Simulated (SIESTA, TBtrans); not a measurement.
# 1 layer of Au in Rh(111), on the host's in-plane sites: electron transport, first of a series, part 2 of 2

How does the conductance change along a series of junctions, the first being 1 layer of Au in Rh(111), on the host's in-plane sites? The current runs along the third cell vector; the first and last atoms are layers of the leads.

SIESTA 5.4.2 and TBtrans 5.4.2; PBEsol, numerical atomic orbitals (DZP), PseudoDojo norm-conserving files converted to PSML; Green functions with half-infinite leads (the session's first sound run).

So far, conductance (G₀): step 4 (T(E) at 0 V, 15 atoms, case layers 1) 0.857; step 6 (2 layers of Au in Rh(111), on the host's in-plane sites, case …) 0.551; step 8 (3 layers of Au in Rh(111), on the host's in-plane sites, case …) 0.508.

**10. Transmission at zero bias, 18 atoms, case layers 4**

This step: PBEsol, numerical atomic orbitals (DZP), PseudoDojo norm-conserving files converted to PSML; Hamiltonian of the periodic cell between leads' self-energies (TBtrans 5.4.2).

The input, TBT.fdf:

```
TS.Voltage 0 eV
TBT.HS DEV.TSHS
%block TBT.k
  18 0 0 0.0
  0 18 0 0.0
  0 0 1 0.0
%endblock TBT.k
%block TBT.Contour.line
  from -1.02 eV to 1.02 eV
  delta 0.04 eV
  method mid-rule
%endblock TBT.Contour.line
TBT.T.Bulk true
TBT.DOS.Gf true
TBT.T.Eig 0
TBT.Elecs.Eta 0.0001 eV
%include DEV.fdf
```

The run is started by

```
$ OMP_NUM_THREADS=1 mpirun -n 4 tbtrans TBT.fdf > s3.tbt0.out
```

It took 57 s on 4 MPI ranks of Arm Neoverse V1, shared host; peak memory 0.23 GiB.

One spin. The transmission by energy, zero at the Fermi level:

energy (eV), transmission and a bar from the least value:
```
   -1.000      0.376 #############
   -0.960      0.402 #################
   -0.920      0.412 ##################
   -0.880      0.383 ##############
   -0.840      0.386 ###############
   -0.800      0.333 #######
   -0.720      0.362 ###########
   -0.680      0.362 ###########
   -0.640      0.386 ###############
   -0.560      0.422 ###################
   -0.520      0.408 ##################
   -0.440      0.380 ##############
   -0.400      0.364 ############
   -0.360      0.381 ##############
   -0.280      0.397 ################
   -0.240      0.394 ################
   -0.200      0.431 #####################
   -0.120      0.478 ###########################
   -0.080      0.475 ##########################
   -0.040      0.501 ##############################
    0.000      0.489 ############################
    0.040      0.484 ############################
    0.080      0.501 ##############################
    0.120      0.485 ############################
    0.200      0.472 ##########################
    0.240      0.427 ####################
    0.280      0.464 #########################
    0.320      0.471 ##########################
    0.360      0.446 #######################
    0.400      0.431 #####################
    0.440      0.475 ###########################
    0.480      0.483 ############################
    0.520      0.463 #########################
    0.560      0.438 #####################
    0.640      0.357 ###########
    0.680      0.341 ########
    0.720      0.352 ##########
    0.800      0.338 ########
    0.840      0.323 ######
    0.880      0.284 #
    0.960      0.277 
    1.000      0.279
```

The conductance is 0.490 G0, 0.57 times that of the case layers 1. Per area that is a resistance of 0.00167 Ω µm², or 1.22 fΩ m² once the contact resistance of the lead's 1.813 channels (thermal mean) is taken off.

**11. Self-consistent junction, 0 V, 18 atoms, case layers 5**

This step: PBEsol, numerical atomic orbitals (DZP), PseudoDojo norm-conserving files converted to PSML; periodic run of the junction (SIESTA 5.4.2).

System of this step: 5 layers of Au in Rh(111), on the host's in-plane sites. The cell holds 18 atoms: 13 Rh and 5 Au. Cell: a = 2.708 Å, b = 2.708 Å, c = 43.016 Å, α = 90.0°, β = 90.0°, γ = 60.0°. Regions: left electrode layer, 3 atoms (3 Rh); scattering region, 12 atoms (7 Rh and 5 Au); right electrode layer, 3 atoms (3 Rh). The structure's axis is c.

Changed here: layers 5.

The input, DEV.fdf:

```
SystemLabel DEV
NumberOfAtoms 18
NumberOfSpecies 2
%block ChemicalSpeciesLabel
  1 45 Rh
  2 79 Au
%endblock ChemicalSpeciesLabel
LatticeConstant 1.0 Ang
%block LatticeVectors
  2.708219 0.000000 0.000000
  1.354109 2.345386 0.000000
  0.000000 0.000000 43.016139
%endblock LatticeVectors
AtomicCoordinatesFormat Ang
%block AtomicCoordinatesAndAtomicSpecies
  0.000000 0.000000 1.105626 1
  1.354109 0.781795 3.316877 1
  2.708219 1.563591 5.528129 1
  0.000000 0.000000 7.739380 1
  1.354109 0.781795 9.950632 1
  2.708219 1.563591 12.161883 1
  0.000000 0.000000 14.694496 2
  1.354109 0.781795 17.548470 2
  2.708219 1.563591 20.402444 2
  0.000000 0.000000 23.256418 2
  1.354109 0.781795 26.110392 2
  2.708219 1.563591 28.643004 1
  0.000000 0.000000 30.854256 1
  1.354109 0.781795 33.065507 1
  2.708219 1.563591 35.276759 1
  0.000000 0.000000 37.488010 1
  1.354109 0.781795 39.699262 1
  2.708219 1.563591 41.910513 1
%endblock AtomicCoordinatesAndAtomicSpecies
XC.Functional GGA
XC.Authors PBEsol
PAO.BasisSize DZP
PAO.EnergyShift 0.01 Ry
PAO.SplitNorm 0.15
Mesh.Cutoff 300 Ry
ElectronicTemperature 300 K
Spin non-polarized
MaxSCFIterations 200
SCF.MustConverge true
SCF.DM.Tolerance 0.0001
SCF.H.Tolerance 0.001 eV
SCF.Mixer.Method Pulay
SCF.Mixer.Weight 0.05
SCF.Mixer.History 10
WriteMullikenPop 1
%block kgrid.MonkhorstPack
  10 0 0 0.0
  0 10 0 0.0
  0 0 2 0.0
%endblock kgrid.MonkhorstPack
%block TS.Elecs
  Left
  Right
%endblock TS.Elecs
%block TS.Elec.Left
  HS ELEC.TSHS
  DM-init bulk
  chemical-potential Left
  semi-inf-direction -A3
  electrode-position 1
  bulk true
  Eta 0.0001 eV
  Out-of-core true
  tbt.Out-of-core false
%endblock TS.Elec.Left
%block TS.Elec.Right
  HS ELEC.TSHS
  DM-init bulk
  chemical-potential Right
  semi-inf-direction +A3
  electrode-position end -1
  bulk true
  Eta 0.0001 eV
  Out-of-core true
  tbt.Out-of-core false
%endblock TS.Elec.Right
%block TS.ChemPots
  Left
  Right
%endblock TS.ChemPots
%block TS.ChemPot.Left
  mu V/2
  contour.eq
    begin
      C-Left
      T-Left
    end
%endblock TS.ChemPot.Left
%block TS.Contour.C-Left
  part circle
  from -130.0 eV + V/2 to -10 kT + V/2
  points 40
  method g-legendre
%endblock TS.Contour.C-Left
%block TS.Contour.T-Left
  part tail
  from prev to inf
  points 10
  method g-fermi
%endblock TS.Contour.T-Left
%block TS.ChemPot.Right
  mu -V/2
  contour.eq
    begin
      C-Right
      T-Right
    end
%endblock TS.ChemPot.Right
%block TS.Contour.C-Right
  part circle
  from -130.0 eV - V/2 to -10 kT - V/2
  points 40
  method g-legendre
%endblock TS.Contour.C-Right
%block TS.Contour.T-Right
  part tail
  from prev to inf
  points 10
  method g-fermi
%endblock TS.Contour.T-Right
TS.Elecs.Neglect.Principal true
TS.Contours.Eq.Pole 2.5 eV
%block TS.Contours.nEq
  neq
%endblock TS.Contours.nEq
%block TS.Contour.nEq.neq
  part line
  from -|V|/2 - 5 kT to |V|/2 + 5 kT
  delta 0.02 eV
  method mid-rule
%endblock TS.Contour.nEq.neq
Diag.ParallelOverK true
SaveElectrostaticPotential true
DM.UseSaveDM true
SolutionMethod diagon
TS.HS.Save true
```

The run is started by

```
$ OMP_NUM_THREADS=1 mpirun -n 4 siesta DEV.fdf > s4.scf0.out
```

Run time: 3.7 min. Hardware: 4 MPI ranks; peak memory 1.1 GiB.

Counted from each run's Fermi level, the end layer's on-site energies lie 3.4e-4 eV from those of the bulk electrode, a small step on average.

**12. T(E) at 0 V, 18 atoms, case layers 5**

This step: PBEsol, numerical atomic orbitals (DZP), PseudoDojo norm-conserving files converted to PSML; Hamiltonian of the periodic cell between leads' self-energies (TBtrans 5.4.2).

TBT.fdf is that of step 10.

The run is started by

```
$ OMP_NUM_THREADS=1 mpirun -n 4 tbtrans TBT.fdf > s4.tbt0.out
```

The job ended after 57 s (4 MPI ranks; peak memory 0.23 GiB).

One spin. The transmission by energy, zero at the Fermi level:

energy (eV), transmission and a bar from the least value:
```
   -1.000      0.336 #########
   -0.960      0.347 ##########
   -0.880      0.348 ##########
   -0.840      0.378 ###############
   -0.800      0.367 #############
   -0.720      0.362 ############
   -0.680      0.377 ##############
   -0.640      0.362 ############
   -0.560      0.371 ##############
   -0.520      0.410 ###################
   -0.480      0.419 ####################
   -0.440      0.391 ################
   -0.400      0.360 ############
   -0.360      0.354 ###########
   -0.280      0.376 ##############
   -0.240      0.387 ################
   -0.200      0.394 #################
   -0.120      0.416 ####################
   -0.080      0.438 #######################
   -0.040      0.474 ############################
    0.000      0.474 ############################
    0.040      0.464 ###########################
    0.080      0.481 #############################
    0.120      0.474 ############################
    0.200      0.484 #############################
    0.240      0.432 ######################
    0.280      0.489 ##############################
    0.360      0.442 ########################
    0.400      0.423 #####################
    0.440      0.427 #####################
    0.520      0.398 #################
    0.560      0.364 #############
    0.640      0.287 ##
    0.680      0.310 #####
    0.720      0.364 #############
    0.800      0.351 ###########
    0.840      0.323 #######
    0.880      0.274 
    0.960      0.285 ##
    1.000      0.281 #
```

The conductance is 0.468 G0, 0.55 times that of the case layers 1. Per area that is a resistance of 0.00175 Ω µm², or 1.30 fΩ m² once the contact resistance of the lead's 1.813 channels (thermal mean) is taken off.

**13. Self-consistent junction, 0 V, 18 atoms, case layers 6**

This step: PBEsol, numerical atomic orbitals (DZP), PseudoDojo norm-conserving files converted to PSML; periodic run of the junction (SIESTA 5.4.2).

System of this step: 6 layers of Au in Rh(111), on the host's in-plane sites. The cell holds 18 atoms: 12 Rh and 6 Au. Cell: a = 2.708 Å, b = 2.708 Å, c = 43.659 Å, α = 90.0°, β = 90.0°, γ = 60.0°. Regions: left electrode layer, 3 atoms (3 Rh); scattering region, 12 atoms (6 Rh and 6 Au); right electrode layer, 3 atoms (3 Rh). The structure's axis is c.

Changed here: layers 6.

Edit DEV.fdf of step 11 so:

```diff
@@ -11,3 +11,3 @@
   1.354109 2.345386 0.000000
-  0.000000 0.000000 43.016139
+  0.000000 0.000000 43.658861
 %endblock LatticeVectors
@@ -26,9 +26,9 @@
   1.354109 0.781795 26.110392 2
-  2.708219 1.563591 28.643004 1
-  0.000000 0.000000 30.854256 1
-  1.354109 0.781795 33.065507 1
-  2.708219 1.563591 35.276759 1
-  0.000000 0.000000 37.488010 1
-  1.354109 0.781795 39.699262 1
-  2.708219 1.563591 41.910513 1
+  2.708219 1.563591 28.964365 2
+  0.000000 0.000000 31.496978 1
+  1.354109 0.781795 33.708230 1
+  2.708219 1.563591 35.919481 1
+  0.000000 0.000000 38.130733 1
+  1.354109 0.781795 40.341984 1
+  2.708219 1.563591 42.553236 1
 %endblock AtomicCoordinatesAndAtomicSpecies
```

The run is started by

```
$ OMP_NUM_THREADS=1 mpirun -n 4 siesta DEV.fdf > s5.scf0.out
```

Wall time 3.4 min (4 MPI ranks); peak memory 1.1 GiB.

Counted from each run's Fermi level, the end layer's on-site energies lie 0.0019 eV from those of the bulk electrode, a small step on average.

**14. T(E) at 0 V, 18 atoms, case layers 6**

This step: PBEsol, numerical atomic orbitals (DZP), PseudoDojo norm-conserving files converted to PSML; Hamiltonian of the periodic cell between leads' self-energies (TBtrans 5.4.2).

TBT.fdf is that of step 12.

The run is started by

```
$ OMP_NUM_THREADS=1 mpirun -n 4 tbtrans TBT.fdf > s5.tbt0.out
```

Elapsed: 58 s, on 4 MPI ranks; peak memory 0.24 GiB.

One spin. The transmission by energy, zero at the Fermi level:

```tsv
energy (eV)	transmission
-1.000	0.337
-0.920	0.318
-0.880	0.308
-0.800	0.298
-0.720	0.363
-0.680	0.374
-0.640	0.346
-0.600	0.343
-0.520	0.372
-0.440	0.393
-0.360	0.410
-0.320	0.389
-0.240	0.387
-0.160	0.417
-0.120	0.445
-0.040	0.453
0.000	0.447
0.040	0.455
0.080	0.468
0.120	0.460
0.160	0.434
0.240	0.409
0.320	0.464
0.360	0.459
0.440	0.408
0.520	0.417
0.600	0.319
0.640	0.261
0.720	0.241
0.800	0.247
0.880	0.275
0.920	0.286
1.000	0.254
```

The conductance is 0.453 G0, 0.53 times that of the case layers 1. Per area that is a resistance of 0.00181 Ω µm², or 1.36 fΩ m² once the contact resistance of the lead's 1.813 channels (thermal mean) is taken off.

**15. The series together**

The runs compared:

```tsv
case	conductance (G₀)
layers 1	0.8565
layers 2	0.5514
layers 3	0.5082
layers 4	0.4902
layers 5	0.4683
layers 6	0.4526
```

The runs together. Table of transmission by energy, zero at the Fermi level:

```tsv
energy (eV)	layers 1	layers 2	layers 3	layers 4	layers 5	layers 6
-1.000	0.741	0.478	0.443	0.376	0.336	0.337
-0.960	0.765	0.492	0.442	0.402	0.347	0.332
-0.920	0.764	0.466	0.418	0.412	0.351	0.318
-0.840	0.704	0.419	0.376	0.386	0.378	0.298
-0.800	0.742	0.413	0.355	0.333	0.367	0.298
-0.760	0.737	0.459	0.361	0.332	0.350	0.313
-0.680	0.699	0.510	0.383	0.362	0.377	0.374
-0.600	0.697	0.499	0.479	0.378	0.363	0.343
-0.520	0.717	0.530	0.422	0.408	0.410	0.372
-0.480	0.727	0.527	0.423	0.390	0.419	0.385
-0.440	0.717	0.502	0.431	0.380	0.391	0.393
-0.360	0.700	0.475	0.382	0.381	0.354	0.410
-0.280	0.700	0.490	0.388	0.397	0.376	0.355
-0.200	0.751	0.500	0.434	0.431	0.394	0.388
-0.120	0.845	0.555	0.488	0.478	0.416	0.445
-0.040	0.870	0.563	0.507	0.501	0.474	0.453
0.000	0.840	0.528	0.507	0.489	0.474	0.447
0.040	0.873	0.566	0.508	0.484	0.464	0.455
0.120	0.845	0.576	0.512	0.485	0.474	0.460
0.160	0.874	0.548	0.533	0.462	0.481	0.434
0.200	0.872	0.567	0.532	0.472	0.484	0.445
0.280	0.854	0.571	0.521	0.464	0.489	0.442
0.360	0.761	0.582	0.516	0.446	0.442	0.459
0.440	0.731	0.534	0.547	0.475	0.427	0.408
0.520	0.663	0.533	0.483	0.463	0.398	0.417
0.600	0.564	0.477	0.401	0.440	0.310	0.319
0.680	0.461	0.524	0.395	0.341	0.310	0.243
0.760	0.441	0.403	0.364	0.360	0.360	0.237
0.840	0.450	0.376	0.326	0.323	0.323	0.243
0.920	0.449	0.378	0.316	0.271	0.250	0.286
1.000	0.490	0.427	0.330	0.279	0.281	0.254
```

**16. The series**

This step: conductance over a series of junctions (SIESTA post-processed).

The members are gathered to read the trend.

Table of conductance by layers:

```tsv
layers	conductance (G0 = 2e²/h, a cell)
1.00	0.857
2.00	0.551
3.00	0.508
4.00	0.490
5.00	0.468
6.00	0.453
```

**17. Results**

```yaml
conductance_layers_1: 0.857 G₀
conductance_layers_6: 0.453 G₀
```

In words: The conductance goes from 0.857 to 0.453 G0 as the number of layers goes from 1 to 6, falling at every step. In the case layers 1 the junction passes 47 % of what the lead's channels allow. The geometry stands as built, unrelaxed. The transverse mesh and the energy step were not refined, so the conductance is not shown to be converged. The film keeps the host's in-plane lattice and layer stacking, a strained phase that need not be stable. Spin-orbit coupling is left out. Of the session's 22 records, 8 are not shown: repeated electrode runs and relaxations, cycles of the same form as earlier ones, some side tests of settings, or summaries that rest on unsound runs.

[Logs are printed without paths, hosts, clocks, repeated set-up lines and the standing remarks that a program may print on its own settings, such as how far it seeks lower states.]

[Hosts, paths, dates, database ids (printed as entryN), source tags and the programs' standing remarks are cut or masked in the printed files.]
